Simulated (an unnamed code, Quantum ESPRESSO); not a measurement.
# Gate doping of 1T-HgF2, 1 layer, part 3 of 7

Wanted: induced charge and band edges of 1T-HgF2, 1 layer beside a charged plate.

Quantum ESPRESSO 7.5; plane-wave DFT, PBE, GBRV ultrasoft pseudopotentials; geometry by the unnamed code with PAW datasets.

So far. Step 3 (Self-consistent run: neutral sheet, no gate): The run needed 17 iterations to bring the estimated error under 1e-07 Ry.

## Step 6: Bands along a path: neutral sheet, no gate

A bands run reads the converged density and follows the path given under K_POINTS.

g0.bands.in reads:

```
&control
  prefix = 'g0.bands'
  outdir = './out'
  pseudo_dir = './pseudo'
  calculation = 'bands'
  tefield = .true.
  dipfield = .true.
/
&system
  ibrav = 0
  nat = 3
  ntyp = 2
  ecutwfc = 40
  ecutrho = 200
  occupations = 'smearing'
  smearing = 'fd'
  degauss = 0.004
  edir = 3
  emaxpos = 0.227743
  eopreg = 0.01
  eamp = 0.0
  nbnd = 19
/
&electrons
  conv_thr = 1e-07
  mixing_beta = 0.4
  electron_maxstep = 120
  mixing_mode = 'local-TF'
/
ATOMIC_SPECIES
  F   18.9984  f_pbe_v1.4.uspp.F.UPF
  Hg  200.5920  hg_pbe_v1.uspp.F.UPF
CELL_PARAMETERS angstrom
  3.68834212525118 0.00000000000000 0.00000000000000
  -1.84417106262559 3.19419797831581 0.00000000000000
  0.00000000000000 0.00000000000000 24.19257585780000
ATOMIC_POSITIONS crystal
  F   0.666666666667 0.333333333333 0.458700472225
  Hg  -0.000000000000 -0.000000000000 0.499999966292
  F   0.333333333333 0.666666666667 0.541299561483
K_POINTS crystal_b
4
  0.0000000000 0.0000000000 0.0000000000 14
  0.5000000000 0.0000000000 0.0000000000 14
  0.3333333333 0.3333333333 0.0000000000 14
  0.0000000000 0.0000000000 0.0000000000 1
```

Command:

```bash
cp -r out/g0.save out/g0.bands.save
cp out/g0.xml out/g0.bands.xml
OMP_NUM_THREADS=1 mpirun -n 4 pw.x -nk 4 -in g0.bands.in > g0.bands.out
```

The program printed:

```text
[banner, memory and clock lines left out]
Program PWSCF v.7.5 starts

          URL

     Presently no symmetry can be used with electric field

     Atomic positions and unit cell read from directory:
     ./out/g0.bands.save/

     G-vector sticks info

     bravais-lattice index     =            0
     lattice parameter (alat)  =       6.9700  a.u.
     unit-cell volume          =    1923.4094 (a.u.)^3
     number of atoms/cell      =            3
     number of atomic types    =            2
     number of electrons       =        26.00
     number of Kohn-Sham states=           19
     kinetic-energy cutoff     =      40.0000  Ry
     charge density cutoff     =     200.0000  Ry
     Exchange-correlation= SLA  PW   PBE  PBE
                           (   1   4   3   4   0   0   0)

     celldm(1)=   6.969956  celldm(2)=   0.000000  celldm(3)=   0.000000
     celldm(4)=   0.000000  celldm(5)=   0.000000  celldm(6)=   0.000000

     crystal axes: (cart. coord. in units of alat)
               a(1) = (   1.000000   0.000000   0.000000 )
               a(2) = (  -0.500000   0.866025   0.000000 )
               a(3) = (   0.000000   0.000000   6.559201 )

     reciprocal axes: (cart. coord. in units 2 pi/alat)
               b(1) = (  1.000000  0.577350 -0.000000 )
               b(2) = (  0.000000  1.154701  0.000000 )
               b(3) = (  0.000000 -0.000000  0.152458 )

     PseudoPot. # 1 for F  read from file:
     ./pseudo/f_pbe_v1.4.uspp.F.UPF
     Pseudo is Ultrasoft, Zval =  7.0
     Generated by new atomic code, or converted to UPF format
     Using radial grid of  799 points,  4 beta functions with:
                l(1) =   0
                l(2) =   0
                l(3) =   1
                l(4) =   1
     Q(r) pseudized with  8 coefficients,  rinner =    0.950   0.950   0.950

     PseudoPot. # 2 for Hg read from file:
     ./pseudo/hg_pbe_v1.uspp.F.UPF
     Pseudo is Ultrasoft + core correction, Zval = 12.0
     Generated by new atomic code, or converted to UPF format
     Using radial grid of  985 points,  6 beta functions with:
                l(1) =   0
                l(2) =   0
                l(3) =   1
                l(4) =   1
                l(5) =   2
                l(6) =   2
     Q(r) pseudized with  8 coefficients,  rinner =    2.000   2.000   2.000
                                                       2.000   2.000

     atomic species   valence    mass     pseudopotential
     F                 7.00    18.99840     F ( 1.00)
     Hg               12.00   200.59200     Hg( 1.00)

     No symmetry found

   Cartesian axes

     site n.     atom                  positions (alat units)
         1        F      tau(   1) = (   0.5000000   0.2886751   3.0087084  )
         2        Hg     tau(   2) = (   0.0000000   0.0000000   3.2796001  )
         3        F      tau(   3) = (  -0.0000000   0.5773503   3.5504924  )

     number of k points=    43  Fermi-Dirac smearing, width (Ry)=  0.0040
                       cart. coord. in units 2pi/alat
        k(    1) = (   0.0000000   0.0000000   0.0000000), wk =   0.0465116
        k(    2) = (   0.0357143   0.0206197   0.0000000), wk =   0.0465116
        k(    3) = (   0.0714286   0.0412393   0.0000000), wk =   0.0465116
        k(    4) = (   0.1071429   0.0618590   0.0000000), wk =   0.0465116
        k(    5) = (   0.1428571   0.0824786   0.0000000), wk =   0.0465116
        k(    6) = (   0.1785714   0.1030983   0.0000000), wk =   0.0465116
        k(    7) = (   0.2142857   0.1237179   0.0000000), wk =   0.0465116
        k(    8) = (   0.2500000   0.1443376   0.0000000), wk =   0.0465116
        k(    9) = (   0.2857143   0.1649572   0.0000000), wk =   0.0465116
        k(   10) = (   0.3214286   0.1855769   0.0000000), wk =   0.0465116
        k(   11) = (   0.3571429   0.2061965   0.0000000), wk =   0.0465116
        k(   12) = (   0.3928571   0.2268162   0.0000000), wk =   0.0465116
        k(   13) = (   0.4285714   0.2474358   0.0000000), wk =   0.0465116
        k(   14) = (   0.4642857   0.2680555   0.0000000), wk =   0.0465116
        k(   15) = (   0.5000000   0.2886751   0.0000000), wk =   0.0465116
        k(   16) = (   0.4880952   0.3092948   0.0000000), wk =   0.0465116
        k(   17) = (   0.4761905   0.3299144   0.0000000), wk =   0.0465116
        k(   18) = (   0.4642857   0.3505341   0.0000000), wk =   0.0465116
        k(   19) = (   0.4523810   0.3711537   0.0000000), wk =   0.0465116
        k(   20) = (   0.4404762   0.3917734   0.0000000), wk =   0.0465116
        k(   21) = (   0.4285714   0.4123930   0.0000000), wk =   0.0465116
        k(   22) = (   0.4166667   0.4330127   0.0000000), wk =   0.0465116
        k(   23) = (   0.4047619   0.4536324   0.0000000), wk =   0.0465116
        k(   24) = (   0.3928571   0.4742520   0.0000000), wk =   0.0465116
        k(   25) = (   0.3809524   0.4948717   0.0000000), wk =   0.0465116
        k(   26) = (   0.3690476   0.5154913   0.0000000), wk =   0.0465116
        k(   27) = (   0.3571429   0.5361110   0.0000000), wk =   0.0465116
        k(   28) = (   0.3452381   0.5567306   0.0000000), wk =   0.0465116
        k(   29) = (   0.3333333   0.5773503   0.0000000), wk =   0.0465116
        k(   30) = (   0.3095238   0.5361110   0.0000000), wk =   0.0465116
        k(   31) = (   0.2857143   0.4948717   0.0000000), wk =   0.0465116
        k(   32) = (   0.2619048   0.4536324   0.0000000), wk =   0.0465116
        k(   33) = (   0.2380952   0.4123930   0.0000000), wk =   0.0465116
        k(   34) = (   0.2142857   0.3711537   0.0000000), wk =   0.0465116
        k(   35) = (   0.1904762   0.3299144   0.0000000), wk =   0.0465116
        k(   36) = (   0.1666667   0.2886751   0.0000000), wk =   0.0465116
        k(   37) = (   0.1428571   0.2474358   0.0000000), wk =   0.0465116
        k(   38) = (   0.1190476   0.2061965   0.0000000), wk =   0.0465116
        k(   39) = (   0.0952381   0.1649572   0.0000000), wk =   0.0465116
        k(   40) = (   0.0714286   0.1237179   0.0000000), wk =   0.0465116
        k(   41) = (   0.0476190   0.0824786   0.0000000), wk =   0.0465116
        k(   42) = (   0.0238095   0.0412393   0.0000000), wk =   0.0465116
        k(   43) = (   0.0000000   0.0000000   0.0000000), wk =   0.0465116

     Dense  grid:    91993 G-vectors     FFT dimensions: (  32,  32, 216)

     Smooth grid:    65555 G-vectors     FFT dimensions: (  30,  30, 192)

     The potential is recalculated from file :
     ./out/g0.bands.save/charge-density

     negative rho (up, down):  3.857E-04 0.000E+00

     Adding external electric field

     Computed dipole along edir(3) :
[...]
k = 0.3571 0.2062 0.0000 (  8222 PWs)   bands (ev):

   -26.8059 -26.6600 -10.9485 -10.8638 -10.3231  -9.9009  -9.7545  -9.0043
    -8.4125  -8.3720  -7.6851  -6.9141  -6.3218  -2.2852   2.0277   2.7778
     3.5250   3.8111   3.9601

          k = 0.3929 0.2268 0.0000 (  8228 PWs)   bands (ev):

   -26.7840 -26.6732 -10.9988 -10.8349 -10.1972  -9.8285  -9.6897  -8.9964
    -8.5740  -8.5186  -7.7506  -6.9075  -6.3188  -2.0497   2.1616   2.7632
     3.8712   4.1783   4.2671

          k = 0.4286 0.2474 0.0000 (  8226 PWs)   bands (ev):

   -26.7640 -26.6867 -11.0427 -10.8165 -10.0851  -9.7428  -9.6199  -8.9826
    -8.7712  -8.6179  -7.8082  -6.8971  -6.3147  -1.8627   2.1399   2.8824
     4.2597   4.5433   4.6466

          k = 0.4643 0.2681 0.0000 (  8202 PWs)   bands (ev):

   -26.7472 -26.6993 -11.0718 -10.8065 -10.0120  -9.6506  -9.5628  -8.9702
    -8.9352  -8.6926  -7.8478  -6.8889  -6.3113  -1.7412   2.0725   3.0336
     4.6326   4.8489   5.0691

          k = 0.5000 0.2887 0.0000 (  8204 PWs)   bands (ev):

   -26.7390 -26.7062 -11.0819 -10.8034  -9.9878  -9.6026  -9.5400  -9.0073
    -8.9647  -8.7211  -7.8621  -6.8858  -6.3101  -1.6989   2.0432   3.0991
     4.7560   5.1648   5.2803

          k = 0.4881 0.3093 0.0000 (  8199 PWs)   bands (ev):

   -26.7389 -26.7061 -11.0772 -10.8016  -9.9885  -9.6035  -9.5485  -9.0076
    -8.9970  -8.6814  -7.8630  -6.8861  -6.3154  -1.6959   2.0546   3.1025
     4.7609   5.1703   5.2865

          k = 0.4762 0.3299 0.0000 (  8217 PWs)   bands (ev):

   -26.7386 -26.7059 -11.0633 -10.7963  -9.9906  -9.6062  -9.5718  -9.0968
    -8.9678  -8.6017  -7.8661  -6.8868  -6.3313  -1.6872   2.0884   3.1126
     4.7754   5.1871   5.3049

          k = 0.4643 0.3505 0.0000 (  8211 PWs)   bands (ev):

   -26.7381 -26.7057 -11.0402 -10.7875  -9.9944  -9.6108  -9.6059  -9.1989
    -8.9242  -8.5150  -7.8714  -6.8878  -6.3567  -1.6730   2.1442   3.1293
     4.7987   5.2147   5.3355

          k = 0.4524 0.3712 0.0000 (  8247 PWs)   bands (ev):

   -26.7373 -26.7054 -11.0082 -10.7753 -10.0003  -9.6463  -9.6177  -9.3035
    -8.8706  -8.4310  -7.8794  -6.8887  -6.3906  -1.6538   2.2208   3.1523
     4.8298   5.2530   5.3784

          k = 0.4405 0.3918 0.0000 (  8251 PWs)   bands (ev):

   -26.7364 -26.7051 -10.9677 -10.7600 -10.0089  -9.6897  -9.6282  -9.4049
    -8.8103  -8.3534  -7.8907  -6.8890  -6.4311  -1.6301   2.3170   3.1812
     4.8656   5.3012   5.4335

          k = 0.4286 0.4124 0.0000 (  8243 PWs)   bands (ev):

   -26.7352 -26.7048 -10.9192 -10.7419 -10.0211  -9.7337  -9.6468  -9.4954
    -8.7457  -8.2845  -7.9060  -6.8882  -6.4764  -1.6029   2.4312   3.2156
     4.9000   5.3574   5.5007

          k = 0.4167 0.4330 0.0000 (  8241 PWs)   bands (ev):

   -26.7337 -26.7048 -10.8635 -10.7213 -10.0378  -9.7770  -9.6861  -9.5596
    -8.6786  -8.2255  -7.9258  -6.8856  -6.5242  -1.5730   2.5616   3.2547
     4.9186   5.4163   5.5799

          k = 0.4048 0.4536 0.0000 (  8247 PWs)   bands (ev):

   -26.7320 -26.7049 -10.8019 -10.6986 -10.0602  -9.8183  -9.7504  -9.5903
    -8.6104  -8.1775  -7.9506  -6.8806  -6.5725  -1.5418   2.7063   3.2973
     4.8915   5.4628   5.6666

          k = 0.3929 0.4743 0.0000 (  8231 PWs)   bands (ev):

   -26.7300 -26.7053 -10.7361 -10.6743 -10.0889  -9.8569  -9.8207  -9.6036
    -8.5420  -8.1411  -7.9805  -6.8729  -6.6192  -1.5106   2.8634   3.3422
     4.7865   5.4944   5.6981

          k = 0.3810 0.4949 0.0000 (  8225 PWs)   bands (ev):

   -26.7278 -26.7062 -10.6695 -10.6490 -10.1226  -9.8925  -9.8841  -9.6102
    -8.4748  -8.1164  -8.0151  -6.8620  -6.6627  -1.4809   3.0305   3.3876
     4.6133   5.5522   5.7823

          k = 0.3690 0.5155 0.0000 (  8237 PWs)   bands (ev):

   -26.7252 -26.7075 -10.6235 -10.6077 -10.1559  -9.9369  -9.9248  -9.6135
    -8.4100  -8.1030  -8.0528  -6.8480  -6.7020  -1.4544   3.2048   3.4316
     4.4069   5.6448   5.8893

          k = 0.3571 0.5361 0.0000 (  8221 PWs)   bands (ev):

   -26.7223 -26.7094 -10.5982 -10.5610 -10.1783  -9.9785  -9.9539  -9.6150
    -8.3507  -8.1001  -8.0900  -6.8311  -6.7363  -1.4330   3.3768   3.4784
     4.1920   5.7630   6.0080

          k = 0.3452 0.5567 0.0000 (  8213 PWs)   bands (ev):

   -26.7190 -26.7121 -10.5740 -10.5415 -10.1806 -10.0053  -9.9800  -9.6153
    -8.3038  -8.1183  -8.1063  -6.8116  -6.7655  -1.4187   3.4693   3.5986
     3.9816   5.8997   6.1271

          k = 0.3333 0.5774 0.0000 (  8217 PWs)   bands (ev):

   -26.7155 -26.7153 -10.5515 -10.5514 -10.1747 -10.0037 -10.0037  -9.6153
    -8.2853  -8.1200  -8.1200  -6.7901  -6.7901  -1.4134   3.4844   3.7831
     3.7832   6.0461   6.0463

          k = 0.3095 0.5361 0.0000 (  8241 PWs)   bands (ev):

   -26.7247 -26.7072 -10.6163 -10.5132 -10.2144 -10.0478  -9.8836  -9.6168
    -8.3260  -8.1616  -8.0413  -6.8277  -6.7428  -1.4383   3.4283   3.4404
     4.1719   5.7273   5.7389

          k = 0.2857 0.4949 0.0000 (  8253 PWs)   bands (ev):

   -26.7376 -26.6976 -10.6873 -10.4868 -10.2904 -10.0939  -9.7004  -9.6251
    -8.3705  -8.2059  -7.9383  -6.8549  -6.6925  -1.5220   3.1890   3.2521
     4.5662   5.1616   5.3454

          k = 0.2619 0.4536 0.0000 (  8237 PWs)   bands (ev):

   -26.7544 -26.6867 -10.7434 -10.4785 -10.3722 -10.1431  -9.6464  -9.5167
    -8.3779  -8.2316  -7.8398  -6.8762  -6.6411  -1.6726   2.9735   3.0382
     4.6193   4.8674   4.9854

          k = 0.2381 0.4124 0.0000 (  8245 PWs)   bands (ev):

   -26.7747 -26.6747 -10.7848 -10.5035 -10.4483 -10.1794  -9.6836  -9.3586
    -8.3445  -8.2188  -7.7499  -6.8932  -6.5891  -1.8889   2.6360   2.9777
     4.1272   4.4107   4.5378

          k = 0.2143 0.3712 0.0000 (  8237 PWs)   bands (ev):

   -26.7982 -26.6618 -10.8227 -10.5752 -10.5067 -10.1812  -9.7361  -9.2363
    -8.2818  -8.1592  -7.6697  -6.9024  -6.5361  -2.1607   2.2774   2.9623
     3.6968   3.9613   4.1641

          k = 0.1905 0.3299 0.0000 (  8243 PWs)   bands (ev):

   -26.8241 -26.6484 -10.8724 -10.6817 -10.5375 -10.1496  -9.7951  -9.1440
    -8.2087  -8.0636  -7.6026  -6.8940  -6.4818  -2.4724   1.9216   2.8860
     3.3434   3.5484   3.9435

          k = 0.1667 0.2887 0.0000 (  8229 PWs)   bands (ev):

   -26.8512 -26.6349 -10.9385 -10.8018 -10.5474 -10.0970  -9.8447  -9.0657
    -8.1427  -7.9554  -7.5570  -6.8532  -6.4259  -2.8065   1.5824   2.6751
     3.0507   3.1782   3.8874

          k = 0.1429 0.2474 0.0000 (  8203 PWs)   bands (ev):

   -26.8784 -26.6218 -11.0139 -10.9209 -10.5571 -10.0320  -9.8680  -8.9850
    -8.0946  -7.8581  -7.5419  -6.7689  -6.3690  -3.1460   1.2681   2.4126
     2.7838   2.8534   3.8028

          k = 0.1190 0.2062 0.0000 (  8183 PWs)   bands (ev):

   -26.9044 -26.6095 -11.0896 -11.0303 -10.5820  -9.9609  -9.8582  -8.8889
    -8.0667  -7.7894  -7.5561  -6.6467  -6.3132  -3.4739   0.9849   2.1659
     2.5454   2.5759   3.5578

          k = 0.0952 0.1650 0.0000 (  8153 PWs)   bands (ev):

   -26.9278 -26.5987 -11.1594 -11.1247 -10.6208  -9.8896  -9.8251  -8.7689
    -8.0553  -7.7604  -7.5888  -6.5060  -6.2612  -3.7738   0.7385   1.9564
     2.3445   2.3469   3.3262

          k = 0.0714 0.1237 0.0000 (  8161 PWs)   bands (ev):

   -26.9474 -26.5897 -11.2187 -11.2007 -10.6631  -9.8242  -9.7855  -8.6226
    -8.0550  -7.7776  -7.6278  -6.3692  -6.2167  -4.0289   0.5355   1.7905
     2.1675   2.1857   3.1436

          k = 0.0476 0.0825 0.0000 (  8157 PWs)   bands (ev):

   -26.9622 -26.5829 -11.2637 -11.2563 -10.6991  -9.7709  -9.7521  -8.4552
    -8.0600  -7.8429  -7.6630  -6.2556  -6.1828  -4.2239   0.3829   1.6710
     2.0387   2.0712   3.0118

          k = 0.0238 0.0412 0.0000 (  8133 PWs)   bands (ev):

   -26.9714 -26.5787 -11.2918 -11.2901 -10.7229  -9.7360  -9.7310  -8.2797
    -8.0653  -7.9522  -7.6871  -6.1808  -6.1618  -4.3462   0.2878   1.5990
     1.9611   2.0022   2.9322

          k = 0.0000 0.0000 0.0000 (  8127 PWs)   bands (ev):

   -26.9746 -26.5773 -11.3014 -11.3014 -10.7311  -9.7238  -9.7238  -8.1414
    -8.0675  -8.0675  -7.6957  -6.1546  -6.1546  -4.3879   0.2554   1.5749
     1.9352   1.9791   2.9056

     XML data file, pseudopotentials, collected wavefunctions

[key lines of the parts left out:]
Dipole field          0.0000 Ry au,
```

Band numbers count within the set of bands kept for display. Electronic bands along the path, in eV, zero at the highest filled level of the SCF mesh; v1 is the highest filled band, c1 the lowest empty one:

```tsv
point	v4	v3	v2	v1	c1	c2
Γ	-1.91	-1.54	0.00	0.00	1.77	6.41
halfway	-1.74	-1.40	-0.65	-0.15	3.03	7.43
M	-2.57	-1.71	-0.73	-0.15	4.46	8.20
halfway	-2.07	-1.77	-0.73	-0.37	4.58	8.72
K	-1.96	-1.96	-0.63	-0.63	4.74	9.64
halfway	-1.80	-1.40	-0.70	-0.27	3.35	7.74
Γ	-1.91	-1.54	0.00	0.00	1.77	6.41
```

Along this path the valence top lies at Γ and the conduction bottom at Γ.

(Part 3 of 7 ends here.)

[Logs are printed without paths, hosts, clocks, repeated set-up lines and the standing remarks that a program may print on its own settings, such as how far it seeks lower states.]

[Hosts, paths, dates, database ids (printed as entryN), source tags and the programs' standing remarks are cut or masked in the printed files.]

[Maps of the electrostatic potential energy from the unnamed code leave out the sawtooth potential of an applied field or a dipole correction, so their vacuum need not be flat; planar profiles and work functions include it.]
